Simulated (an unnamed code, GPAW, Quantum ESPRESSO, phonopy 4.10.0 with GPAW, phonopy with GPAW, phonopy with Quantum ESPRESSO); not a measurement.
# TiTe2 (P-6m2): what a setting does to phonons from forces, part 2 of 2

Which setting is enough for the force constants of TiTe2 (P-6m2)?

Quantum ESPRESSO 7.5; DFT LDA, scalar-relativistic, plane waves, JTH PAW pseudopotentials (first level; the others are named where they enter).

So far, highest optical zone-centre mode (no LO-TO term) (cm⁻¹): step 5 (from forces to phonons, Quantum ESPRESSO LDA (own cell)) 252; step 7 (from forces to phonons, smearing 0.1 eV, LDA, phonopy 4.10.0 with GPAW) 248.

## Step 10: Force constants by phonopy, smearing 0.02 eV

Level of this step: DFT LDA, scalar-relativistic, plane waves, GPAW PAW setups (phonopy 4.10.0 with GPAW).

Contents of phonons.py:

```python
import numpy as np
import phonopy

ph = phonopy.load('phonopy_disp.yaml', produce_fc=False, is_nac=False)
f = np.load('forces.npy')
ph.forces = f - f.mean(axis=1, keepdims=True)
ph.produce_force_constants()
ph.symmetrize_force_constants()
ph.run_qpoints([[0, 0, 0]])
print('THz', np.round(ph.qpoints.frequencies[0], 3))
ph.set_irreps([0, 0, 0], degeneracy_tolerance=0.05)
ph.show_irreps()
```

Started as:

```console
$ python phonons.py
```

Output:

```text
THz [-0.    -0.     0.     1.844  1.844  2.918  2.918  4.526  7.799]

-------------------------------
  Irreducible representations
-------------------------------
q-point: [0. 0. 0.]
Point group: -6m2
Point group at q-point: -6m2

Original rotation matrices:

     1         2         3         4         5         6
 --------  --------  --------  --------  --------  --------
  1  0  0  -1  1  0   0 -1  0   1  0  0  -1  1  0   0 -1  0
  0  1  0  -1  0  0   1 -1  0   0  1  0  -1  0  0   1 -1  0
  0  0  1   0  0 -1   0  0  1   0  0 -1   0  0  1   0  0 -1

     7         8         9        10        11        12
 --------  --------  --------  --------  --------  --------
[...]
Transformation matrix:

 1.000  0.000  0.000
 0.000  1.000  0.000
 0.000  0.000  1.000

Rotation matrices after transformation matrix:

     E        S3        C3        sgh       C3        S3
 --------  --------  --------  --------  --------  --------
[...]
C'2       sgv       C'2       sgv       C'2       sgv
 --------  --------  --------  --------  --------  --------
[...]
-1  0  0   1 -1  0   0  1  0  -1  0  0   1 -1  0   0  1  0
  0  0 -1   0  0  1   0  0 -1   0  0  1   0  0 -1   0  0  1

Character table:

  1 (  -0.000): Not found. Try adjusting tolerance value in IRREPS.
    ( 3,   0.0) ( 2, 180.0) ( 0,   0.0) ( 1,   0.0) ( 0,   0.0) ( 2, 180.0)
    ( 1, 180.0) ( 1,   0.0) ( 1, 180.0) ( 1,   0.0) ( 1, 180.0) ( 1,   0.0)

  4 (   1.844): E''
    ( 2,   0.0) ( 1,   0.0) ( 1, 180.0) ( 2, 180.0) ( 1, 180.0) ( 1,   0.0)
[...]
6 (   2.918): E'
[...]
8 (   4.526): A1'
[...]
9 (   7.799): A2''
    ( 1,   0.0) ( 1, 180.0) ( 1,   0.0) ( 1, 180.0) ( 1,   0.0) ( 1, 180.0)
    ( 1, 180.0) ( 1,   0.0) ( 1, 180.0) ( 1,   0.0) ( 1, 180.0) ( 1,   0.0)
```

The highest optical mode goes from 252 cm⁻¹ in the first run to 260 cm⁻¹ in the same cell.

## Step 11: The two compared: Quantum ESPRESSO LDA JTH PAW 40 (own cell) and GPAW LDA 500, width 0.02 eV

Modes are paired by rank here, not by symmetry.

Numbers from this step:

* root-mean-square difference: 17.21 cm⁻¹
* largest difference: 28.88 cm⁻¹

Mode numbers are those of the first run; the acoustic modes at Γ are left out. Frequencies side by side, by row:

| q (reciprocal lattice) | mode | Quantum ESPRESSO LDA JTH PAW 40 (own cell) (cm⁻¹) | GPAW LDA 500, width 0.02 eV (cm⁻¹) |
| --- | --- | --- | --- |
| 0 0 0 | 4 | 65.92 | 61.51 |
| 0 0 0 | 5 | 65.92 | 61.51 |
| 0 0 0 | 6 | 126.2 | 97.33 |
| 0 0 0 | 7 | 126.2 | 97.33 |
| 0 0 0 | 8 | 148.3 | 150.9 |
| 0 0 0 | 9 | 252.3 | 260.1 |

The largest difference on the solved modes is 28.9 cm⁻¹, 11 % of the first level's highest frequency, between 126 and 97 cm⁻¹ as paired by rank.

## Step 12: Displaced cells, smearing 0.05 eV

Contents of forces.py:

```python
import os
import numpy as np
from ase.io import read, write
from gpaw import GPAW, PW, FermiDirac
from glob import glob
from ase.parallel import parprint, world

def calculator(label):
    return GPAW(mode=PW(500), xc='LDA', kpts={'size': (9, 9, 1), 'gamma': True}, occupations=FermiDirac(0.05),
                convergence={'forces': 1e-4, 'density': 1e-7}, maxiter=200, txt=label + '.txt')

forces = []
for name in sorted(glob('POSCAR-*')):
    atoms = read(name, format='vasp')
    atoms.calc = calculator(name.replace('POSCAR', 'disp'))
    forces.append(atoms.get_forces())
    parprint(name, 'energy', round(atoms.get_potential_energy(), 6), 'eV  largest force', round(float(abs(forces[-1]).max()), 5), 'eV/A', flush=True)
if world.rank == 0:
    np.save('forces.npy', np.array(forces))
```

Contents of POSCAR:

```
Ti Te
 1.0000000000000000
     3.6114280046543512    0.0000000000000000    0.0000000000000000
    -1.8057140023271756    3.1275883959692141    0.0000000000000000
     0.0000000000000000    0.0000000000000000   20.0000000000000000
 Ti  Te 
   1   2
Direct
  0.3333333333333334  0.6666666666666666  0.5000000000000000
  0.6666666666666666  0.3333333333333334  0.5893389999999999
  0.6666666666666666  0.3333333333333334  0.4106610000000000
```

Contents of displace.py:

```python
import phonopy
from phonopy.interface.calculator import read_crystal_structure, write_supercells_with_displacements

cell, info = read_crystal_structure('POSCAR', interface_mode='vasp')
ph = phonopy.Phonopy(cell, supercell_matrix=[1, 1, 1], primitive_matrix='P')
ph.generate_displacements(distance=0.02, is_diagonal=False)
write_supercells_with_displacements('vasp', ph.supercell, ph.supercells_with_displacements)
ph.save('phonopy_disp.yaml')
print(len(ph.supercells_with_displacements), 'displaced supercells of', len(ph.supercell), 'atoms')
```

Started as:

```console
$ python displace.py
$ mpirun -n 4 gpaw python forces.py
```

Output:

```text
POSCAR-001 energy -16.78806 eV  largest force 0.08633 eV/A
POSCAR-002 energy -16.786131 eV  largest force 0.19297 eV/A
POSCAR-003 energy -16.787929 eV  largest force 0.09064 eV/A
POSCAR-004 energy -16.784383 eV  largest force 0.23963 eV/A
POSCAR-005 energy -16.788761 eV  largest force 0.09839 eV/A
```

The largest force components lie between 0.086 and 0.24 eV/Å.

## Step 13: Force constants by phonopy, smearing 0.05 eV

phonons.py is that of step 10.

Started as:

```console
$ python phonons.py
```

Output:

```text
THz [-0.     0.     0.     1.892  1.892  2.197  2.197  4.451  7.648]

-------------------------------
  Irreducible representations
-------------------------------
q-point: [0. 0. 0.]
Point group: -6m2
Point group at q-point: -6m2

Original rotation matrices:

     1         2         3         4         5         6
 --------  --------  --------  --------  --------  --------
  1  0  0  -1  1  0   0 -1  0   1  0  0  -1  1  0   0 -1  0
  0  1  0  -1  0  0   1 -1  0   0  1  0  -1  0  0   1 -1  0
  0  0  1   0  0 -1   0  0  1   0  0 -1   0  0  1   0  0 -1

     7         8         9        10        11        12
 --------  --------  --------  --------  --------  --------
[...]
Transformation matrix:

 1.000  0.000  0.000
 0.000  1.000  0.000
 0.000  0.000  1.000

Rotation matrices after transformation matrix:

     E        S3        C3        sgh       C3        S3
 --------  --------  --------  --------  --------  --------
[...]
C'2       sgv       C'2       sgv       C'2       sgv
 --------  --------  --------  --------  --------  --------
[...]
-1  0  0   1 -1  0   0  1  0  -1  0  0   1 -1  0   0  1  0
  0  0 -1   0  0  1   0  0 -1   0  0  1   0  0 -1   0  0  1

Character table:

  1 (  -0.000): Not found. Try adjusting tolerance value in IRREPS.
    ( 3,   0.0) ( 2, 180.0) ( 0,   0.0) ( 1,   0.0) ( 0,   0.0) ( 2, 180.0)
    ( 1, 180.0) ( 1,   0.0) ( 1, 180.0) ( 1,   0.0) ( 1, 180.0) ( 1,   0.0)

  4 (   1.892): E''
    ( 2,   0.0) ( 1,   0.0) ( 1, 180.0) ( 2, 180.0) ( 1, 180.0) ( 1,   0.0)
[...]
6 (   2.197): E'
[...]
8 (   4.451): A1'
[...]
9 (   7.648): A2''
    ( 1,   0.0) ( 1, 180.0) ( 1,   0.0) ( 1, 180.0) ( 1,   0.0) ( 1, 180.0)
    ( 1, 180.0) ( 1,   0.0) ( 1, 180.0) ( 1,   0.0) ( 1, 180.0) ( 1,   0.0)
```

The highest optical mode goes from 252.3 cm⁻¹ in the first run to 255.1 cm⁻¹ in the same cell.

## Step 14: The two compared: Quantum ESPRESSO LDA JTH PAW 40 (own cell) and GPAW LDA 500, width 0.05 eV

Modes are paired by rank here, not by symmetry.

Worked out from the results:

* root-mean-square difference: 30.62 cm⁻¹
* largest difference: 52.93 cm⁻¹

Mode numbers are those of the first run; the acoustic modes at Γ are left out. Frequencies side by side, by row:

| q (reciprocal lattice) | mode | Quantum ESPRESSO LDA JTH PAW 40 (own cell) (cm⁻¹) | GPAW LDA 500, width 0.05 eV (cm⁻¹) |
| --- | --- | --- | --- |
| 0 0 0 | 4 | 65.92 | 63.11 |
| 0 0 0 | 5 | 65.92 | 63.11 |
| 0 0 0 | 6 | 126.2 | 73.28 |
| 0 0 0 | 7 | 126.2 | 73.28 |
| 0 0 0 | 8 | 148.3 | 148.5 |
| 0 0 0 | 9 | 252.3 | 255.1 |

The largest difference on the solved modes is 52.9 cm⁻¹, 21 % of the first level's highest frequency, between 126 and 73 cm⁻¹ as paired by rank.

## Step 15: Displaced cells, smearing 0.2 eV

forces.py, as its differences from that of step 12:

```diff
@@ -8,3 +8,3 @@
 def calculator(label):
-    return GPAW(mode=PW(500), xc='LDA', kpts={'size': (9, 9, 1), 'gamma': True}, occupations=FermiDirac(0.05),
+    return GPAW(mode=PW(500), xc='LDA', kpts={'size': (9, 9, 1), 'gamma': True}, occupations=FermiDirac(0.2),
                 convergence={'forces': 1e-4, 'density': 1e-7}, maxiter=200, txt=label + '.txt')
```

POSCAR is that of step 12.

displace.py is that of step 12.

Started as:

```console
$ python displace.py
$ mpirun -n 4 gpaw python forces.py
```

Output:

```text
POSCAR-001 energy -16.775718 eV  largest force 0.08324 eV/A
POSCAR-002 energy -16.774559 eV  largest force 0.17502 eV/A
POSCAR-003 energy -16.775943 eV  largest force 0.04258 eV/A
POSCAR-004 energy -16.773982 eV  largest force 0.11937 eV/A
POSCAR-005 energy -16.775685 eV  largest force 0.15114 eV/A
```

The largest force components lie between 0.043 and 0.18 eV/Å.

## Step 16: From forces to phonons, smearing 0.2 eV

phonons.py is that of step 13.

Started as:

```console
$ python phonons.py
```

Output:

```text
THz [-0.    -0.     0.     2.044  2.044  4.187  5.022  5.022  7.284]

-------------------------------
  Irreducible representations
-------------------------------
q-point: [0. 0. 0.]
Point group: -6m2
Point group at q-point: -6m2

Original rotation matrices:

     1         2         3         4         5         6
 --------  --------  --------  --------  --------  --------
  1  0  0  -1  1  0   0 -1  0   1  0  0  -1  1  0   0 -1  0
  0  1  0  -1  0  0   1 -1  0   0  1  0  -1  0  0   1 -1  0
  0  0  1   0  0 -1   0  0  1   0  0 -1   0  0  1   0  0 -1

     7         8         9        10        11        12
 --------  --------  --------  --------  --------  --------
[...]
Transformation matrix:

 1.000  0.000  0.000
 0.000  1.000  0.000
 0.000  0.000  1.000

Rotation matrices after transformation matrix:

     E        S3        C3        sgh       C3        S3
 --------  --------  --------  --------  --------  --------
[...]
C'2       sgv       C'2       sgv       C'2       sgv
 --------  --------  --------  --------  --------  --------
[...]
-1  0  0   1 -1  0   0  1  0  -1  0  0   1 -1  0   0  1  0
  0  0 -1   0  0  1   0  0 -1   0  0  1   0  0 -1   0  0  1

Character table:

  1 (  -0.000): Not found. Try adjusting tolerance value in IRREPS.
    ( 3,   0.0) ( 2, 180.0) ( 0,   0.0) ( 1,   0.0) ( 0,   0.0) ( 2, 180.0)
    ( 1, 180.0) ( 1,   0.0) ( 1, 180.0) ( 1,   0.0) ( 1, 180.0) ( 1,   0.0)

  4 (   2.044): E''
    ( 2,   0.0) ( 1,   0.0) ( 1, 180.0) ( 2, 180.0) ( 1, 180.0) ( 1,   0.0)
[...]
6 (   4.187): A1'
[...]
7 (   5.022): E'
[...]
9 (   7.284): A2''
    ( 1,   0.0) ( 1, 180.0) ( 1,   0.0) ( 1, 180.0) ( 1,   0.0) ( 1, 180.0)
    ( 1, 180.0) ( 1,   0.0) ( 1, 180.0) ( 1,   0.0) ( 1, 180.0) ( 1,   0.0)
```

The highest optical mode goes from 252 cm⁻¹ in the first run to 243 cm⁻¹ in the same cell.

## Step 17: Side by side: Quantum ESPRESSO LDA JTH PAW 40 (own cell) and GPAW LDA 500, width 0.2 eV

Modes are paired by rank here, not by symmetry.

Numbers from this step:

| Property | Result |
| --- | --- |
| root-mean-square difference | 19.81 cm⁻¹ |
| largest difference | 41.31 cm⁻¹ |

Mode numbers are those of the first run; the acoustic modes at Γ are left out. Frequencies side by side, by row:

| q (reciprocal lattice) | mode | Quantum ESPRESSO LDA JTH PAW 40 (own cell) (cm⁻¹) | GPAW LDA 500, width 0.2 eV (cm⁻¹) |
| --- | --- | --- | --- |
| 0 0 0 | 4 | 65.92 | 68.17 |
| 0 0 0 | 5 | 65.92 | 68.17 |
| 0 0 0 | 6 | 126.2 | 139.7 |
| 0 0 0 | 7 | 126.2 | 167.5 |
| 0 0 0 | 8 | 148.3 | 167.5 |
| 0 0 0 | 9 | 252.3 | 243 |

The largest difference on the solved modes is 41.3 cm⁻¹, 16 % of the first level's highest frequency, between 126 and 168 cm⁻¹ as paired by rank.

## Step 18: Forces on displaced atoms, smearing 0.4 eV

forces.py, as its differences from that of step 15:

```diff
@@ -8,3 +8,3 @@
 def calculator(label):
-    return GPAW(mode=PW(500), xc='LDA', kpts={'size': (9, 9, 1), 'gamma': True}, occupations=FermiDirac(0.2),
+    return GPAW(mode=PW(500), xc='LDA', kpts={'size': (9, 9, 1), 'gamma': True}, occupations=FermiDirac(0.4),
                 convergence={'forces': 1e-4, 'density': 1e-7}, maxiter=200, txt=label + '.txt')
```

POSCAR is that of step 15.

displace.py is that of step 15.

Started as:

```console
$ python displace.py
$ mpirun -n 4 gpaw python forces.py
```

Output:

```text
POSCAR-001 energy -16.777059 eV  largest force 0.11864 eV/A
POSCAR-002 energy -16.776242 eV  largest force 0.20999 eV/A
POSCAR-003 energy -16.777558 eV  largest force 0.1133 eV/A
POSCAR-004 energy -16.776625 eV  largest force 0.09435 eV/A
POSCAR-005 energy -16.776796 eV  largest force 0.24271 eV/A
```

The largest force components lie between 0.094 and 0.24 eV/Å.

## Step 19: Force constants by phonopy, smearing 0.4 eV

phonons.py is that of step 16.

Started as:

```console
$ python phonons.py
```

Output:

```text
THz [-0.     0.     0.     2.269  2.269  3.933  5.997  5.997  7.647]

-------------------------------
  Irreducible representations
-------------------------------
q-point: [0. 0. 0.]
Point group: -6m2
Point group at q-point: -6m2

Original rotation matrices:

     1         2         3         4         5         6
 --------  --------  --------  --------  --------  --------
  1  0  0  -1  1  0   0 -1  0   1  0  0  -1  1  0   0 -1  0
  0  1  0  -1  0  0   1 -1  0   0  1  0  -1  0  0   1 -1  0
  0  0  1   0  0 -1   0  0  1   0  0 -1   0  0  1   0  0 -1

     7         8         9        10        11        12
 --------  --------  --------  --------  --------  --------
[...]
Transformation matrix:

 1.000  0.000  0.000
 0.000  1.000  0.000
 0.000  0.000  1.000

Rotation matrices after transformation matrix:

     E        S3        C3        sgh       C3        S3
 --------  --------  --------  --------  --------  --------
[...]
C'2       sgv       C'2       sgv       C'2       sgv
 --------  --------  --------  --------  --------  --------
[...]
-1  0  0   1 -1  0   0  1  0  -1  0  0   1 -1  0   0  1  0
  0  0 -1   0  0  1   0  0 -1   0  0  1   0  0 -1   0  0  1

Character table:

  1 (  -0.000): Not found. Try adjusting tolerance value in IRREPS.
    ( 3,   0.0) ( 2, 180.0) ( 0,   0.0) ( 1,   0.0) ( 0,   0.0) ( 2, 180.0)
    ( 1, 180.0) ( 1,   0.0) ( 1, 180.0) ( 1,   0.0) ( 1, 180.0) ( 1,   0.0)

  4 (   2.269): E''
    ( 2,   0.0) ( 1,   0.0) ( 1, 180.0) ( 2, 180.0) ( 1, 180.0) ( 1,   0.0)
[...]
6 (   3.933): A1'
[...]
7 (   5.997): E'
[...]
9 (   7.647): A2''
    ( 1,   0.0) ( 1, 180.0) ( 1,   0.0) ( 1, 180.0) ( 1,   0.0) ( 1, 180.0)
    ( 1, 180.0) ( 1,   0.0) ( 1, 180.0) ( 1,   0.0) ( 1, 180.0) ( 1,   0.0)
```

The highest optical mode goes from 252.3 cm⁻¹ in the first run to 255.1 cm⁻¹ in the same cell.

## Step 20: Side by side: Quantum ESPRESSO LDA JTH PAW 40 (own cell) and GPAW LDA 500, width 0.4 eV

Modes are paired by rank here, not by symmetry.

Worked out from the results:

```yaml
root_mean_square_difference: 37.32 cm⁻¹
largest_difference: 73.84 cm⁻¹
```

Mode numbers are those of the first run; the acoustic modes at Γ are left out. Frequencies side by side, by row:

| q (reciprocal lattice) | mode | Quantum ESPRESSO LDA JTH PAW 40 (own cell) (cm⁻¹) | GPAW LDA 500, width 0.4 eV (cm⁻¹) |
| --- | --- | --- | --- |
| 0 0 0 | 4 | 65.92 | 75.7 |
| 0 0 0 | 5 | 65.92 | 75.7 |
| 0 0 0 | 6 | 126.2 | 131.2 |
| 0 0 0 | 7 | 126.2 | 200.1 |
| 0 0 0 | 8 | 148.3 | 200.1 |
| 0 0 0 | 9 | 252.3 | 255.1 |

The largest difference on the solved modes is 73.8 cm⁻¹, 29 % of the first level's highest frequency, between 126 and 200 cm⁻¹ as paired by rank.

## Step 21: The ladder

Results are set side by side.

Optical modes at the zone centre, no LO-TO term. Levels:

| level | volume (Å³/atom) | highest (cm⁻¹) | median (cm⁻¹) | lowest optical (cm⁻¹) | imaginary modes |
| --- | --- | --- | --- | --- | --- |
| Quantum ESPRESSO LDA JTH PAW 40 (own cell) | 75.3 | 252.3 | 126.2 | 65.9 | 0 |
| GPAW LDA 500, width 0.1 eV | 75.3 | 248.5 | 122.8 | 64.7 | 0 |
| GPAW LDA 500, width 0.02 eV | 75.3 | 260.1 | 97.3 | 61.5 | 0 |
| GPAW LDA 500, width 0.05 eV | 75.3 | 255.1 | 73.3 | 63.1 | 0 |
| GPAW LDA 500, width 0.2 eV | 75.3 | 243 | 153.6 | 68.2 | 0 |
| GPAW LDA 500, width 0.4 eV | 75.3 | 255.1 | 165.6 | 75.7 | 0 |

The highest mode spans 243.0 to 260.1 cm⁻¹ over the rows.

## Step 22: Results

* space group after relaxation: P-6m2
* highest and lowest optical mode, Quantum ESPRESSO LDA JTH PAW 40 (own cell): 252 and 66 cm⁻¹
* highest and lowest optical mode, GPAW LDA 500, width 0.1 eV: 248 and 65 cm⁻¹
* highest and lowest optical mode, GPAW LDA 500, width 0.02 eV: 260 and 62 cm⁻¹
* highest and lowest optical mode, GPAW LDA 500, width 0.05 eV: 255 and 63 cm⁻¹
* highest and lowest optical mode, GPAW LDA 500, width 0.2 eV: 243 and 68 cm⁻¹
* highest and lowest optical mode, GPAW LDA 500, width 0.4 eV: 255 and 76 cm⁻¹
* highest optical zone-centre mode (no LO-TO term) (first level): 252.3 cm⁻¹

What this shows: No other member holds the modes within 3 cm⁻¹ of width 0.1 eV; the nearest moves one by 25.4 cm⁻¹, so the series doesn't show convergence. Against the plane-wave reference width 0.1 eV misses by 1.1 % of its highest frequency (root mean square), an offset that the series doesn't resolve (program, basis, potentials). With Quantum ESPRESSO LDA the optical modes of TiTe2 at the zone centre run from 66 to 252 cm⁻¹, so it is stable at Γ. No row of the table has an imaginary mode at the zone centre; other wavevectors were not solved. All members share one cell. These are harmonic frequencies at zero temperature: anharmonic shifts and linewidths and thermal expansion are left out. Spin-orbit coupling is left out, which can matter for the heavy elements here. The sheet is repeated along c with vacuum between and no cut of the Coulomb interaction. The unnamed code's run uses PAW files made for PBE under another functional. The sheet was typed on a prototype.

[Host names and launcher messages were left out of these logs when they were recorded.]

[Logs are printed without paths, hosts, clocks, repeated set-up lines and the standing remarks that a program may print on its own settings, such as how far it seeks lower states.]

[Hosts, paths, dates, database ids (printed as entryN), source tags and the programs' standing remarks are cut or masked in the printed files.]
